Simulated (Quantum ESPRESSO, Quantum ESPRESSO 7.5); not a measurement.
# 1T-CdI2, 1 layer: a series in biaxial strain

What law, if any, do the results for 1T-CdI2, 1 layer follow against biaxial strain?

Calculated with Quantum ESPRESSO 7.5; plane-wave DFT, PBE, GBRV ultrasoft pseudopotentials.

## 1. The starting structure

The cell holds 3 atoms: 2 I and 1 Cd. Cell: a = 4.330 Å, b = 4.330 Å, c = 17.423 Å, α = 90.0°, β = 90.0°, γ = 120.0°. It derives from CdI2. Vacuum lies along c.

Set-up: Cell and atoms are first relaxed; each strained cell is then held and the atoms relax in it. A periodic run with 15 Å of vacuum in the starting cell gives the vacuum levels, and bands follow along a path.

Members -2, -1, 0, 1 and 2 took the same steps and show in the table alone.

## 2. Variable-cell relaxation of the reference

What the set-up leaves free in this member is relaxed.

ref.relax.in reads:

```
&control
  prefix = 'ref.relax'
  outdir = './out'
  pseudo_dir = './pseudo'
  nstep = 80
  forc_conv_thr = 0.0004
  calculation = 'vc-relax'
  etot_conv_thr = 1e-06
/
&system
  ibrav = 0
  nat = 3
  ntyp = 2
  ecutwfc = 50
  ecutrho = 250
  occupations = 'smearing'
  smearing = 'fd'
  degauss = 0.004
/
&electrons
  conv_thr = 1e-09
  mixing_beta = 0.4
  electron_maxstep = 120
  mixing_mode = 'plain'
/
&ions
/
&cell
  cell_dofree = '2Dxy'
  press_conv_thr = 0.3
/
ATOMIC_SPECIES
  I   126.9045  i_pbe_v1.uspp.F.UPF
  Cd  112.4140  cd_pbe_v1.uspp.F.UPF
CELL_PARAMETERS angstrom
  4.33000000000000 0.00000000000000 0.00000000000000
  -2.16500000000000 3.74988999838662 0.00000000000000
  0.00000000000000 0.00000000000000 17.42293265830206
ATOMIC_POSITIONS crystal
  I   0.666666666700 0.333333333300 0.430467140469
  Cd  0.000000000000 0.000000000000 0.500000000000
  I   0.333333333300 0.666666666700 0.569532859531
K_POINTS automatic
  12 12 1 0 0 0
```

The run is started by

```console
> OMP_NUM_THREADS=1 mpirun -n 4 pw.x -nk 4 -in ref.relax.in > ref.relax.out
```

What it wrote:

```text
Program PWSCF v.7.5 starts
[citation notice left out]

     Parallel version (MPI & OpenMP), running on       4 processor cores
     Number of MPI processes:                 4
     Threads/MPI process:                     1

     MPI processes distributed on     1 nodes
[...]
Current dimensions of program PWSCF are:
     Max number of different atomic species (ntypx) = 10
     Max number of k-points (npk) =  40000
     Max angular momentum in pseudopotentials (lmaxx) =  4
     Message from routine setup:
     using ibrav=0 with symmetry is DISCOURAGED, use correct ibrav instead

     K-points division:     npool     =       4
     Subspace diagonalization in iterative solution of the eigenvalue problem:
     a serial algorithm will be used

     G-vector sticks info
     --------------------
     sticks:   dense  smooth     PW     G-vecs:    dense   smooth      PW
     Sum        1159     925    265               127695    91361   14011

     Using Slab Decomposition

     bravais-lattice index     =            0
     lattice parameter (alat)  =       8.1825  a.u.
     unit-cell volume          =    1909.0807 (a.u.)^3
     number of atoms/cell      =            3
     number of atomic types    =            2
     number of electrons       =        26.00
     number of Kohn-Sham states=           17
     kinetic-energy cutoff     =      50.0000  Ry
     charge density cutoff     =     250.0000  Ry
     scf convergence threshold =      1.0E-09
     mixing beta               =       0.4000
     number of iterations used =            8  plain     mixing
     energy convergence thresh.=      1.0E-06
     force convergence thresh. =      4.0E-04
     press convergence thresh. =      3.0E-01
     Exchange-correlation= SLA  PW   PBE  PBE
                           (   1   4   3   4   0   0   0)
     nstep                     =           80

     celldm(1)=   8.182514  celldm(2)=   0.000000  celldm(3)=   0.000000
     celldm(4)=   0.000000  celldm(5)=   0.000000  celldm(6)=   0.000000

     crystal axes: (cart. coord. in units of alat)
               a(1) = (   1.000000   0.000000   0.000000 )
               a(2) = (  -0.500000   0.866025   0.000000 )
               a(3) = (   0.000000   0.000000   4.023772 )

     reciprocal axes: (cart. coord. in units 2 pi/alat)
               b(1) = (  1.000000  0.577350 -0.000000 )
               b(2) = (  0.000000  1.154701  0.000000 )
               b(3) = (  0.000000 -0.000000  0.248523 )

     PseudoPot. # 1 for I  read from file:
     ./pseudo/i_pbe_v1.uspp.F.UPF
     Pseudo is Ultrasoft + core correction, Zval =  7.0
     Generated by new atomic code, or converted to UPF format
     Using radial grid of  893 points,  6 beta functions with:
                l(1) =   0
                l(2) =   0
                l(3) =   1
                l(4) =   1
                l(5) =   2
                l(6) =   2
     Q(r) pseudized with  8 coefficients,  rinner =    1.500   1.500   1.500
                                                       1.500   1.500

     PseudoPot. # 2 for Cd read from file:
     ./pseudo/cd_pbe_v1.uspp.F.UPF
     Pseudo is Ultrasoft + core correction, Zval = 12.0
     Generated by new atomic code, or converted to UPF format
     Using radial grid of  889 points,  6 beta functions with:
                l(1) =   0
                l(2) =   0
                l(3) =   1
                l(4) =   1
                l(5) =   2
                l(6) =   2
     Q(r) pseudized with  6 coefficients,  rinner =    1.000   1.000   1.000
                                                       1.000   1.000

     atomic species   valence    mass     pseudopotential
     I                 7.00   126.90450     I ( 1.00)
     Cd               12.00   112.41400     Cd( 1.00)

     12 Sym. Ops., with inversion, found

   Cartesian axes

     site n.     atom                  positions (alat units)
         1        I      tau(   1) = (   0.5000000   0.2886751   1.7321016  )
         2        Cd     tau(   2) = (   0.0000000   0.0000000   2.0118860  )
         3        I      tau(   3) = (  -0.0000000   0.5773503   2.2916704  )

     number of k points=    19  Fermi-Dirac smearing, width (Ry)=  0.0040
                       cart. coord. in units 2pi/alat
        k(    1) = (   0.0000000   0.0000000   0.0000000), wk =   0.0138889
        k(    2) = (   0.0000000   0.0962250   0.0000000), wk =   0.0833333
        k(    3) = (   0.0000000   0.1924501   0.0000000), wk =   0.0833333
        k(    4) = (   0.0000000   0.2886751   0.0000000), wk =   0.0833333
        k(    5) = (   0.0000000   0.3849002   0.0000000), wk =   0.0833333
        k(    6) = (   0.0000000   0.4811252   0.0000000), wk =   0.0833333
        k(    7) = (   0.0000000  -0.5773503   0.0000000), wk =   0.0416667
        k(    8) = (   0.0833333   0.1443376   0.0000000), wk =   0.0833333
        k(    9) = (   0.0833333   0.2405626   0.0000000), wk =   0.1666667
        k(   10) = (   0.0833333   0.3367877   0.0000000), wk =   0.1666667
[...]
k(   19) = (   0.3333333   0.5773503   0.0000000), wk =   0.0277778

     Dense  grid:   127695 G-vectors     FFT dimensions: (  45,  45, 180)

     Smooth grid:    91361 G-vectors     FFT dimensions: (  40,  40, 150)

     Estimated max dynamical RAM per process >     212.59 MB

     Estimated total dynamical RAM >     756.85 MB

     Check: negative core charge=   -0.000002

     Initial potential from superposition of free atoms

     starting charge      25.4997, renormalised to      26.0000

     negative rho (up, down):  2.348E-02 0.000E+00
     Starting wfcs are   17 randomized atomic wfcs

     total cpu time spent up to now is        1.8 secs

     per-process dynamical memory:    99.9 Mb

     Self-consistent Calculation

     iteration #  1     ecut=    50.00 Ry     beta= 0.40
     Davidson diagonalization with overlap
     ethr =  1.00E-02,  avg # of iterations =  6.1

     Threshold (ethr) on eigenvalues was too large:
     Diagonalizing with lowered threshold

     Davidson diagonalization with overlap
     ethr =  1.22E-04,  avg # of iterations =  7.7

     negative rho (up, down):  2.327E-02 0.000E+00

     total cpu time spent up to now is        7.0 secs

     total energy              =    -246.03657793 Ry
     estimated scf accuracy    <       0.03416106 Ry

     iteration #  2     ecut=    50.00 Ry     beta= 0.40
[...]
negative rho (up, down):  2.345E-02 0.000E+00

[...]
total energy              =    -246.04277580 Ry
[...]
iteration #  1     ecut=    50.00 Ry     beta= 0.40
     Davidson diagonalization with overlap
     ethr =  1.00E-06,  avg # of iterations = 10.3

     negative rho (up, down):  2.370E-02 0.000E+00

     total cpu time spent up to now is       58.5 secs

     total energy              =    -246.11255451 Ry
     estimated scf accuracy    <       0.00015462 Ry

[...]
iteration #  7     ecut=    50.00 Ry     beta= 0.40
[...]
negative rho (up, down):  2.360E-02 0.000E+00

[...]
End of self-consistent calculation

[...]
the Fermi energy is    -1.2431 ev

!    total energy              =    -246.11256585 Ry
     estimated scf accuracy    <          7.5E-10 Ry
     smearing contrib. (-TS)   =      -0.00000000 Ry
     internal energy E=F+TS    =    -246.11256585 Ry

     The total energy is F=E-TS. E is the sum of the following terms:
     one-electron contribution =    -494.54259273 Ry
     hartree contribution      =     257.53777679 Ry
     xc contribution           =    -136.36504557 Ry
     ewald contribution        =     127.25729566 Ry

     convergence has been achieved in   7 iterations

     negative rho (up, down):  2.360E-02 0.000E+00

     Forces acting on atoms (cartesian axes, Ry/au):

     atom    1 type  1   force =    -0.00000000    0.00000000   -0.07206361
     atom    2 type  2   force =     0.00000000    0.00000000    0.00000000
     atom    3 type  1   force =    -0.00000000    0.00000000    0.07206361

     Total force =     0.101913     Total SCF correction =     0.000020

     Computing stress (Cartesian axis) and pressure

     negative rho (up, down):  2.360E-02 0.000E+00
          total   stress  (Ry/bohr**3)                   (kbar)     P=       23.23
   0.00014526   0.00000000   0.00000000           21.37        0.00        0.00
   0.00000000   0.00014526   0.00000000            0.00       21.37        0.00
   0.00000000   0.00000000   0.00018314            0.00        0.00       26.94

     Energy error            =      3.0E-02 Ry
     Gradient error          =      7.2E-02 Ry/Bohr
     Cell gradient error     =      2.1E+01 kbar

     number of scf cycles    =   3
     number of bfgs steps    =   2

     enthalpy           old  =    -246.0820795210 Ry
     enthalpy           new  =    -246.1125658463 Ry

     CASE: enthalpy          _new < enthalpy          _old

     new trust radius        =       0.2128037679 bohr
     new conv_thr            =       0.0000000010 Ry

     new unit-cell volume =   2019.68765 a.u.^3 (   299.28683 Ang^3 )
     density =      2.03192 g/cm^3

CELL_PARAMETERS (angstrom)
   4.453668210   0.000000000   0.000000000
  -2.226834105   3.856989810   0.000000000
   0.000000000   0.000000000  17.422932658

ATOMIC_POSITIONS (crystal)
I                0.6666666667        0.3333333333        0.4157776574
Cd               0.0000000000       -0.0000000000        0.5000000000
I                0.3333333333        0.6666666667        0.5842223426

[...]
NEW-OLD atomic charge density approx. for the potential
     New effective cutoffs (rho, wfc):  248.68   49.99

     Check: negative core charge=   -0.000002

     negative rho (up, down):  2.368E-02 0.000E+00

     total cpu time spent up to now is       75.5 secs

     per-process dynamical memory:   109.8 Mb

[...]
!    total energy              =    -246.13990486 Ry
[...]
Total force =     0.053964     Total SCF correction =     0.000000
[...]
number of bfgs steps    =   3
[...]
new trust radius        =       0.2136172551 bohr
[...]
!    total energy              =    -246.15076725 Ry
[...]
Total force =     0.016580     Total SCF correction =     0.000010
[...]
number of bfgs steps    =   4
[...]
new trust radius        =       0.0696263989 bohr
[...]
!    total energy              =    -246.15168671 Ry
[...]
Total force =     0.006796     Total SCF correction =     0.000001
[...]
number of bfgs steps    =   5
[...]
new trust radius        =       0.0291413092 bohr
[...]
!    total energy              =    -246.15194591 Ry
[...]
Total force =     0.003393     Total SCF correction =     0.000015
[...]
number of bfgs steps    =   6
[...]
new trust radius        =       0.0320554401 bohr
[...]
!    total energy              =    -246.15232593 Ry
[...]
Total force =     0.000328     Total SCF correction =     0.000001
[...]
number of bfgs steps    =   7
[...]
new trust radius        =       0.0480831601 bohr
[...]
!    total energy              =    -246.15303865 Ry
[...]
Total force =     0.003318     Total SCF correction =     0.000000
[...]
number of bfgs steps    =   8
[...]
new trust radius        =       0.0721247402 bohr
[...]
!    total energy              =    -246.15396564 Ry
[...]
Total force =     0.006338     Total SCF correction =     0.000003
[...]
number of bfgs steps    =   9
[...]
new trust radius        =       0.1081871102 bohr
[...]
!    total energy              =    -246.15500660 Ry
[...]
Total force =     0.007949     Total SCF correction =     0.000003
[...]
number of bfgs steps    =  10
[...]
new trust radius        =       0.1375044309 bohr
[...]
Self-consistent Calculation

     iteration #  1     ecut=    50.00 Ry     beta= 0.40
     Davidson diagonalization with overlap
     ethr =  1.00E-06,  avg # of iterations =  7.4

     negative rho (up, down):  2.339E-02 0.000E+00

     total cpu time spent up to now is      265.0 secs

     total energy              =    -246.15573476 Ry
     estimated scf accuracy    <       0.00006839 Ry

[...]
iteration #  8     ecut=    50.00 Ry     beta= 0.40
[...]
negative rho (up, down):  2.339E-02 0.000E+00

[...]
End of self-consistent calculation

          k = 0.0000 0.0000 0.0000 ( 11385 PWs)   bands (ev):

   -14.1725 -13.7450  -9.8558  -9.8558  -9.7525  -9.6918  -9.6918  -5.5727
    -3.2165  -2.6977  -2.6977  -2.4462  -2.4462   0.2811   2.0885   3.8577
     3.8580

          k =-0.0000 0.0965 0.0000 ( 11392 PWs)   bands (ev):

   -14.1437 -13.7367  -9.8512  -9.8432  -9.7469  -9.6934  -9.6912  -5.5646
    -3.1954  -2.9732  -2.7911  -2.6337  -2.4401   0.4691   2.3591   3.2377
     3.6028

          k =-0.0000 0.1930 0.0000 ( 11392 PWs)   bands (ev):

   -14.0628 -13.7142  -9.8400  -9.8086  -9.7310  -9.6961  -9.6875  -5.5581
    -3.5754  -3.1317  -3.0511  -2.9997  -2.4601   0.7345   2.6936   3.2993
     3.7069

          k =-0.0000 0.2895 0.0000 ( 11398 PWs)   bands (ev):

   -13.9461 -13.6842  -9.8294  -9.7720  -9.7039  -9.6895  -9.6773  -5.6066
    -4.1665  -3.5341  -3.2393  -2.9986  -2.5125   0.6627   2.7024   3.7581
     3.8838

          k =-0.0000 0.3860 0.0000 ( 11406 PWs)   bands (ev):

   -13.8204 -13.6557  -9.8244  -9.7618  -9.6904  -9.6609  -9.6358  -5.7531
    -4.6458  -3.7849  -3.4517  -2.9160  -2.5730   0.3461   2.7290   3.8018
     4.3210

          k =-0.0000 0.4825 0.0000 ( 11420 PWs)   bands (ev):

   -13.7186 -13.6393  -9.8237  -9.7656  -9.6824  -9.6453  -9.5782  -5.9253
    -4.9657  -3.8373  -3.5957  -2.8749  -2.6188   0.0668   2.6946   3.7831
     4.1747

[...]
-4.4053  -3.8019  -3.37
[key lines of the parts left out:]
total energy              =    -246.15575532 Ry
the Fermi energy is    -1.3212 ev
convergence has been achieved in   8 iterations
```

The job ended after 6.4 min (4 MPI ranks of Arm Neoverse V1, shared host; peak memory 0.9 GiB; 26 min of CPU time).

Step by step:

| step | energy less that of the first step (eV) | largest force (eV/Å) | volume (Å³) |
| --- | --- | --- | --- |
| 1 | 0.0000 | 3.3160 | 282.90 |
| 2 | -0.5293 | 2.5617 | 287.78 |
| 3 | -0.9441 | 1.8528 | 292.65 |
| 4 | -1.3161 | 0.9811 | 299.29 |
| 5 | -1.4639 | 0.3014 | 305.13 |
| 6 | -1.4764 | 0.1236 | 306.34 |
| 7 | -1.4799 | 0.0617 | 306.14 |
| 8 | -1.4851 | 0.0060 | 305.05 |
| 9 | -1.4948 | 0.0603 | 302.15 |
| 10 | -1.5074 | 0.1152 | 297.34 |
| 11 | -1.5216 | 0.1445 | 290.20 |
| 12 | -1.5318 | 0.1085 | 281.25 |
| 13 | -1.5339 | 0.0477 | 280.35 |
| 14 | -1.5344 | 0.0002 | 280.90 |
| 15 | -1.5344 | 0.0000 | 281.01 |
| 16 | -1.5335 | 0.0004 | 281.01 |

| cell as run | before | after | change |
| --- | --- | --- | --- |
| a (Å) | 4.330 | 4.316 | -0.3 % |
| b (Å) | 4.330 | 4.316 | -0.3 % |

The atoms that moved most (Å, along periodic axes as changes of fractional coordinates times the final cell, across vacuum about the mean position):

| atom | dx | dy | dz | length |
| --- | --- | --- | --- | --- |
| I1 | 0.000 | 0.000 | -0.517 | 0.517 |
| I3 | 0.000 | 0.000 | 0.517 | 0.517 |

The relaxed structure:

```
CELL_PARAMETERS angstrom
4.31551 0.00000 0.00000
-2.15776 3.73734 0.00000
0.00000 0.00000 17.42293
ATOMIC_POSITIONS crystal
I 0.66667 0.33333 0.40078
Cd 0.00000 0.00000 0.50000
I 0.33333 0.66667 0.59922
```

 The last row is no step: it is a fresh SCF in the final cell with a new plane-wave basis, +1 meV from the row before.

This step gave:

```
free energy  : -3349.1215 eV
Fermi energy : -1.202 eV
```

[end of part 1 of 7]

[Logs are printed without paths, hosts, clocks, repeated set-up lines and the standing remarks that a program may print on its own settings, such as how far it seeks lower states.]

[Hosts, paths, dates, database ids (printed as entryN), source tags and the programs' standing remarks are cut or masked in the printed files.]

[Maps of the electrostatic potential energy from the unnamed code leave out the sawtooth potential of an applied field or a dipole correction, so their vacuum need not be flat; planar profiles and work functions include it.]
